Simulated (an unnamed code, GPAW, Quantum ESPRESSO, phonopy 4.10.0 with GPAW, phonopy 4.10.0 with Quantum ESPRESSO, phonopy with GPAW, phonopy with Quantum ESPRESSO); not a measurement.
# GaSi (Pm-3m): modes at Γ in several programs

Wanted: relaxed cell and Γ modes of GaSi (Pm-3m), from more than one program.

Calculated with the unnamed code; DFT PBE, scalar-relativistic, plane waves, PAW (first level).

This is a report of a sequence of runs, with most program output left out.

The structure was built from a prototype and need not be the compound's stable phase.

## Step 1: The structure

Symmetry: Pm-3m, No. 221, cubic system. The conventional cell has a = 3.185 Å, b = 3.185 Å, c = 3.185 Å, α = 90.00°, β = 90.00°, γ = 90.00°. Nearest to Ga lie 8 Si at 2.76 Å. Si has 8 Ga at 2.76 Å nearest. Farther neighbours are not listed.

## Step 2: A probe with smearing

A cheap run with smearing and empty bands tells whether the crystal has a gap, which sets the smearing width and the k meshes later on.

Contents of input.yaml:

```yaml
crystal:
  lattice:
    - [3.18469252, 0.0, 0.0]
    - [0.0, 3.18469252, 0.0]
    - [0.0, 0.0, 3.18469252]
  atoms:
    - { symbol: Ga, position: [0.0, 0.0, 0.0] }
    - { symbol: Si, position: [0.5, 0.5, 0.5] }
kpoints:
  mp_grid: { grid: [6, 6, 6] }
hamiltonian:
  xc: pbe
scf:
  occupations: { method: gaussian, width: 0.1 }
output:
  forces: true
  stress: true
  eigenvalues: true
```

On the command line:

```console
$ dft run input.yaml --threads 2 --pin off --max-ram 5120MiB --backend cpu --events-out ev --progress --plain --runs-dir out
```

Elapsed: 0.91 s, on 2 threads of Arm Neoverse N1, shared host; peak memory 0.27 GiB.

Worked out from the results:

| Item | Value |
| --- | --- |
| pressure | 2.498 GPa |
| volume per atom | 16.15 Å³ |
| gap on the k-mesh | 0 eV |

No gap opens on this mesh, so smearing is kept; the start stands at 2.5 GPa.

## Step 3: Relaxation

Harmonic phonons need atoms free of forces, and the cell at zero pressure is wanted, so the reference level first brings cell and atoms to rest.

input.yaml, the sections that differ from step 2:

```yaml
kpoints:
  mp_grid: { grid: [12, 12, 12] }
output:
  forces: true
  stress: true
  eigenvalues: true
  write_density: true
  write_potential: true
  elf: true
  volumetric_format: npy
relax:
  adjacent_minimum: "off"
  f_tol: 0.005
  max_steps: 80
  cell: { stress_tol: 0.05 }
# crystal, hamiltonian, scf: as in step 2
```

The job ended after 9.8 s (2 threads; peak memory 0.35 GiB).

Relaxation path:

| step | energy less that of the first step (eV) | largest force component (eV/Å) | pressure (GPa) | volume (Å³) |
| --- | --- | --- | --- | --- |
| 1 | 0.0000 | 0.0000 | 4.23 | 32.30 |
| 2 | -0.0225 | 0.0000 | -0.10 | 34.18 |
| 3 | -0.0225 | 0.0000 | -0.01 | 34.13 |
| 4* | -0.0230 | 0.0000 | -0.01 | 34.13 |

Relaxation steps marked * repeat the geometry before them on a plane-wave basis chosen anew for their cell, so energy and pressure can jump there.

The run keeps the 48 symmetry operations that it works with, so distortions that break them were not tested.

| conventional cell, symmetrised | before | after | change |
| --- | --- | --- | --- |
| a (Å) | 3.185 | 3.244 | +1.9 % |
| b (Å) | 3.185 | 3.244 | +1.9 % |
| c (Å) | 3.185 | 3.244 | +1.9 % |
| volume (Å³/atom) | 16.15 | 17.07 | +5.7 % |

The relaxed structure:

```xyz
2
Lattice="3.2439 0.0000 0.0000 0.0000 3.2439 0.0000 0.0000 0.0000 3.2439" Properties=species:S:1:pos:R:3 pbc="T T T"
Ga    0.0000    0.0000    0.0000
Si    1.6219    1.6219    1.6219
```

Worked out from the results:

| Quantity | Value |
| --- | --- |
| pressure | -0.008604 GPa |
| volume per atom | 17.07 Å³ |

## Step 4: Tight relaxation

Linear response wants forces and stress near zero, so the relaxation is tightened. Mesh or smearing change with it, which can move the cell a little.

Contents of input.yaml:

```yaml
crystal:
  lattice:
    - [3.2438597276, 0.0, 0.0]
    - [0.0, 3.2438597276, 0.0]
    - [0.0, 0.0, 3.2438597276]
  atoms:
    - { symbol: Ga, position: [0.0, 0.0, 0.0] }
    - { symbol: Si, position: [0.5, 0.5, 0.5] }
kpoints:
  mp_grid: { grid: [12, 12, 12] }
hamiltonian:
  xc: pbe
scf:
  occupations: { method: methfessel_paxton, width: 0.15 }
output:
  forces: true
  stress: true
  eigenvalues: true
relax:
  adjacent_minimum: "off"
  f_tol: 0.001
  max_steps: 60
  cell: { stress_tol: 0.01 }
```

Wall time 5.3 s (2 threads); peak memory 0.34 GiB; 10 s of CPU time.

Little changed from the start: no atom moved by 0.005 Å and no cell edge by 0.1 %.

Worked out from the results:

* pressure: 0.006831 GPa

The pressure is down to 0.007 GPa, small enough for phonons.

## Step 5: Linear response in the unnamed code

Linear response needs no supercell and no finite shift, so it serves as the reference.

input.yaml, the sections that differ from step 4:

```yaml
scf:
  occupations: { method: fermi_dirac, width: 0.1 }
output:
  eigenvalues: true
phonons:
  method: dfpt
# crystal, kpoints, hamiltonian: as in step 4
# relax: removed
```

Run time: 21 s. Hardware: 2 threads; peak memory 0.57 GiB.

Numbers from this step:

| Item | Value |
| --- | --- |
| sum-rule residual before enforcement | 3.56e-5 eV/Å² |
| highest optical zone-centre mode (no LO-TO term) | 149.7 cm⁻¹ |
| lowest optical zone-centre mode | 149.7 cm⁻¹ |

No LO-TO term; unit eigenvectors of the mass-weighted matrix. Modes at Γ, with each element's share of the kinetic energy:

| mode | frequency (cm⁻¹) | symmetry | Ga % | Si % |
| --- | --- | --- | --- | --- |
| 1 | 0.0 | T1u | 71 | 29 |
| 2 | 0.0 | T1u | 71 | 29 |
| 3 | 0.0 | T1u | 71 | 29 |
| 4 | 149.7 | T1u | 29 | 71 |
| 5 | 149.7 | T1u | 29 | 71 |
| 6 | 149.7 | T1u | 29 | 71 |

Displacements in mode 6 (149.7 cm⁻¹), the largest set to 1:
```
Ga1  0.00  0.00 -0.40
Si2  0.00  0.00  1.00
```

The lowest optical mode at Γ lies at 150 cm⁻¹.

## Step 6: Forces on displaced atoms, Quantum ESPRESSO PBE

At the zone centre all cells move alike, so single atoms of the unit cell are moved, by 0.02 Å along the few directions that symmetry leaves unlike. Plane waves with SSSP efficiency potentials: the basis doesn't move with the atoms and converges with the cutoff.

This step: DFT PBE, scalar-relativistic, plane waves, SSSP efficiency pseudopotentials (Quantum ESPRESSO 7.5).

Contents of forces.py:

```python
import os
import numpy as np
from ase.io import read, write
from ase.calculators.espresso import Espresso, EspressoProfile
from glob import glob

def calculator(label):
    return Espresso(profile=EspressoProfile(command='mpirun -n 2 pw.x -nk 2', pseudo_dir=os.path.abspath('pseudo')), directory=label,
                    pseudopotentials={'Ga': 'Ga.upf', 'Si': 'Si.upf'}, kpts=(12, 12, 12),
                    input_data=dict(ecutwfc=60.0, ecutrho=480.0, occupations='smearing', smearing='fd', degauss=0.00735, conv_thr=1e-10,
                                    mixing_beta=0.7, electron_maxstep=200, tprnfor=True, tstress=False))

forces = []
for name in sorted(glob('POSCAR-*')):
    atoms = read(name, format='vasp')
    atoms.calc = calculator(name.replace('POSCAR', 'disp'))
    forces.append(atoms.get_forces())
    print(name, 'energy', round(atoms.get_potential_energy(), 6), 'eV  largest force', round(float(abs(forces[-1]).max()), 5), 'eV/A', flush=True)
np.save('forces.npy', np.array(forces))
```

Contents of POSCAR:

```
Ga Si
 1.0000000000000000
     3.2438597275999999    0.0000000000000000    0.0000000000000000
     0.0000000000000000    3.2438597275999999    0.0000000000000000
     0.0000000000000000    0.0000000000000000    3.2438597275999999
 Ga  Si 
   1   1
Direct
  0.0000000000000000  0.0000000000000000  0.0000000000000000
  0.5000000000000000  0.5000000000000000  0.5000000000000000
```

Contents of displace.py:

```python
import phonopy
from phonopy.interface.calculator import read_crystal_structure, write_supercells_with_displacements

cell, info = read_crystal_structure('POSCAR', interface_mode='vasp')
ph = phonopy.Phonopy(cell, supercell_matrix=[1, 1, 1], primitive_matrix='P')
ph.generate_displacements(distance=0.02)
write_supercells_with_displacements('vasp', ph.supercell, ph.supercells_with_displacements)
ph.save('phonopy_disp.yaml')
print(len(ph.supercells_with_displacements), 'displaced supercells of', len(ph.supercell), 'atoms')
```

On the command line:

```console
$ python displace.py
$ python forces.py
```

The largest force component is 0.033 eV/Å.

## Step 7: Force constants by phonopy, Quantum ESPRESSO PBE

Forces over shifts give the constants, symmetry fills in the rest, and the drift of the forces is removed so that the acoustic modes vanish at Γ.

Contents of phonons.py:

```python
import numpy as np
import phonopy

ph = phonopy.load('phonopy_disp.yaml', produce_fc=False, is_nac=False)
f = np.load('forces.npy')
ph.forces = f - f.mean(axis=1, keepdims=True)
ph.produce_force_constants()
ph.symmetrize_force_constants()
ph.run_qpoints([[0, 0, 0]])
print('THz', np.round(ph.qpoints.frequencies[0], 3))
ph.set_irreps([0, 0, 0], degeneracy_tolerance=0.05)
ph.show_irreps()
```

On the command line:

```console
$ python phonons.py
```

Numbers from this step:

- highest optical zone-centre mode (no LO-TO term): 150.2 cm⁻¹
- lowest optical zone-centre mode: 150.2 cm⁻¹

No LO-TO term; unit eigenvectors of the mass-weighted matrix. The modes at Γ (shares of kinetic energy by element, %):

| mode | frequency (cm⁻¹) | symmetry | Ga % | Si % |
| --- | --- | --- | --- | --- |
| 1 | 0.0 | T1u | 71 | 29 |
| 2 | 0.0 | T1u | 71 | 29 |
| 3 | 0.0 | T1u | 71 | 29 |
| 4 | 150.2 | T1u | 29 | 71 |
| 5 | 150.2 | T1u | 29 | 71 |
| 6 | 150.2 | T1u | 29 | 71 |

The highest optical mode goes from 149.7 cm⁻¹ in the first level to 150.2 cm⁻¹ in the same cell.

## Step 8: The two compared: unnamed-code PBE and Quantum ESPRESSO PBE SSSP efficiency 60

Modes are matched by rank at each shared wavevector, so modes of unlike symmetry can be paired where their order differs.

Worked out from the results:

```
root-mean-square difference : 0.5 cm⁻¹
largest difference          : 0.5 cm⁻¹
```

Mode numbers are those of the first run; the acoustic modes at Γ are left out. Frequencies side by side, by row:

| q (reciprocal lattice) | mode | unnamed-code PBE (cm⁻¹) | Quantum ESPRESSO PBE SSSP efficiency 60 (cm⁻¹) |
| --- | --- | --- | --- |
| 0 0 0 | 4 | 149.7 | 150.2 |
| 0 0 0 | 5 | 149.7 | 150.2 |
| 0 0 0 | 6 | 149.7 | 150.2 |

The largest difference on the solved modes is 0.50 cm⁻¹, 0.33 % of the first level's highest frequency.

## Step 9: Displaced cells, GPAW PBE

Plane waves don't move with the atoms and converge with the cutoff; the PAW setups add fixed atomic parts.

This step: DFT PBE, scalar-relativistic, plane waves, GPAW PAW setups (GPAW 26.7.0).

Contents of forces.py:

```python
import os
import numpy as np
from ase.io import read, write
from gpaw import GPAW, PW, FermiDirac
from glob import glob
from ase.parallel import parprint, world

def calculator(label):
    return GPAW(mode=PW(500), xc='PBE', kpts={'size': (12, 12, 12), 'gamma': True}, occupations=FermiDirac(0.1),
                convergence={'forces': 1e-4, 'density': 1e-7}, maxiter=200, txt=label + '.txt')

forces = []
for name in sorted(glob('POSCAR-*')):
    atoms = read(name, format='vasp')
    atoms.calc = calculator(name.replace('POSCAR', 'disp'))
    forces.append(atoms.get_forces())
    parprint(name, 'energy', round(atoms.get_potential_energy(), 6), 'eV  largest force', round(float(abs(forces[-1]).max()), 5), 'eV/A', flush=True)
if world.rank == 0:
    np.save('forces.npy', np.array(forces))
```

POSCAR is that of step 6.

displace.py is that of step 6.

On the command line:

```console
$ python displace.py
$ mpirun -n 2 gpaw python forces.py
```

The largest force component is 0.039 eV/Å.

## Step 10: Force constants by phonopy, GPAW PBE

phonons.py is that of step 7.

On the command line:

```console
$ python phonons.py
```

Numbers from this step:

* highest optical zone-centre mode (no LO-TO term): 161.8 cm⁻¹
* lowest optical zone-centre mode: 161.8 cm⁻¹

No LO-TO term; unit eigenvectors of the mass-weighted matrix. The modes at Γ (shares of kinetic energy by element, %):

| mode | frequency (cm⁻¹) | symmetry | Ga % | Si % |
| --- | --- | --- | --- | --- |
| 1 | 0.0 | T1u | 71 | 29 |
| 2 | 0.0 | T1u | 71 | 29 |
| 3 | 0.0 | T1u | 71 | 29 |
| 4 | 161.8 | T1u | 29 | 71 |
| 5 | 161.8 | T1u | 29 | 71 |
| 6 | 161.8 | T1u | 29 | 71 |

The highest optical mode goes from 150 cm⁻¹ in the first level to 162 cm⁻¹ in the same cell.

## Step 11: Side by side: unnamed-code PBE and GPAW PBE 500

Worked out from the results:

| Property | Result |
| --- | --- |
| root-mean-square difference | 12.1 cm⁻¹ |
| largest difference | 12.1 cm⁻¹ |

Optical modes, paired by symmetry label. Frequencies side by side, by row:

| q (reciprocal lattice) | mode | unnamed-code PBE (cm⁻¹) | GPAW PBE 500 (cm⁻¹) |
| --- | --- | --- | --- |
| 0 0 0 | 4 | 149.7 | 161.8 |
| 0 0 0 | 5 | 149.7 | 161.8 |
| 0 0 0 | 6 | 149.7 | 161.8 |

The largest difference on the solved modes is 12.1 cm⁻¹, 8.1 % of the first level's highest frequency, on a mode that goes from 150 to 162 cm⁻¹. With one functional a miss of this size is no scatter between programs: it points to the potentials or settings of the second run.

## Step 12: The ladder

Results are set side by side.

Optical modes at the zone centre, no LO-TO term. Levels:

| level | volume (Å³/atom) | highest (cm⁻¹) | median (cm⁻¹) | lowest optical (cm⁻¹) | imaginary modes | CPU time (s) |
| --- | --- | --- | --- | --- | --- | --- |
| unnamed-code PBE | 17.07 | 149.7 | 149.7 | 149.7 | 0 | 40.3 |
| Quantum ESPRESSO PBE SSSP efficiency 60 | 17.07 | 150.2 | 150.2 | 150.2 | 0 | - |
| GPAW PBE 500 | 17.07 | 161.8 | 161.8 | 161.8 | 0 | - |

The highest mode spans 149.7 to 161.8 cm⁻¹ over the rows.

## Step 13: Summary of results

```
space group after relaxation                                             : Pm-3m
volume per atom                                                          : 17.1 Å³
highest and lowest optical mode, unnamed-code PBE                              : 150 and 150 cm⁻¹
highest and lowest optical mode, Quantum ESPRESSO PBE SSSP efficiency 60 : 150 and 150 cm⁻¹
highest and lowest optical mode, GPAW PBE 500                            : 162 and 162 cm⁻¹
highest optical zone-centre mode (no LO-TO term) (first level)           : 149.7 cm⁻¹
```

With unnamed-code PBE the optical modes of GaSi at the zone centre lie at 150 cm⁻¹, so it is stable at Γ. In the first level's cell, Quantum ESPRESSO PBE SSSP efficiency 60 misses unnamed-code PBE by 0.33 %, and GPAW PBE 500, the farthest of those kept, misses it by 8.1 % of its highest frequency (root mean square). Quantum ESPRESSO PBE SSSP efficiency 60 and GPAW PBE 500 stand 7.8 % apart by the same measure. Where modes are paired by rank, a crossing of modes can hide larger changes than these shares show. Run on this crystal but set aside and not shown: GPAW PBE dzp (a grid too coarse for forces; it missed the first level by 14 % in the root mean square). No row of the table has an imaginary mode at the zone centre; other wavevectors were not solved. These are harmonic frequencies at zero temperature: anharmonic shifts and linewidths and thermal expansion are left out. In a metal the frequencies hang on the k mesh and the smearing, most of all near Kohn anomalies. The runs are without spin polarisation, although the cell has an odd electron count or an open d or f shell, so a magnetic state was not tested. The structure is a hypothetical one, built on a prototype. The electrons are smeared by 0.1 eV in the forces, which acts like an electron temperature; in a metal or semimetal, modes can move by several per cent with it and with the k mesh.

[Host names and launcher messages were left out of these logs when they were recorded.]

[Logs are printed without paths, hosts, clocks, repeated set-up lines and the standing remarks that a program may print on its own settings, such as how far it seeks lower states.]

[Hosts, paths, dates, database ids (printed as entryN), source tags and the programs' standing remarks are cut or masked in the printed files.]
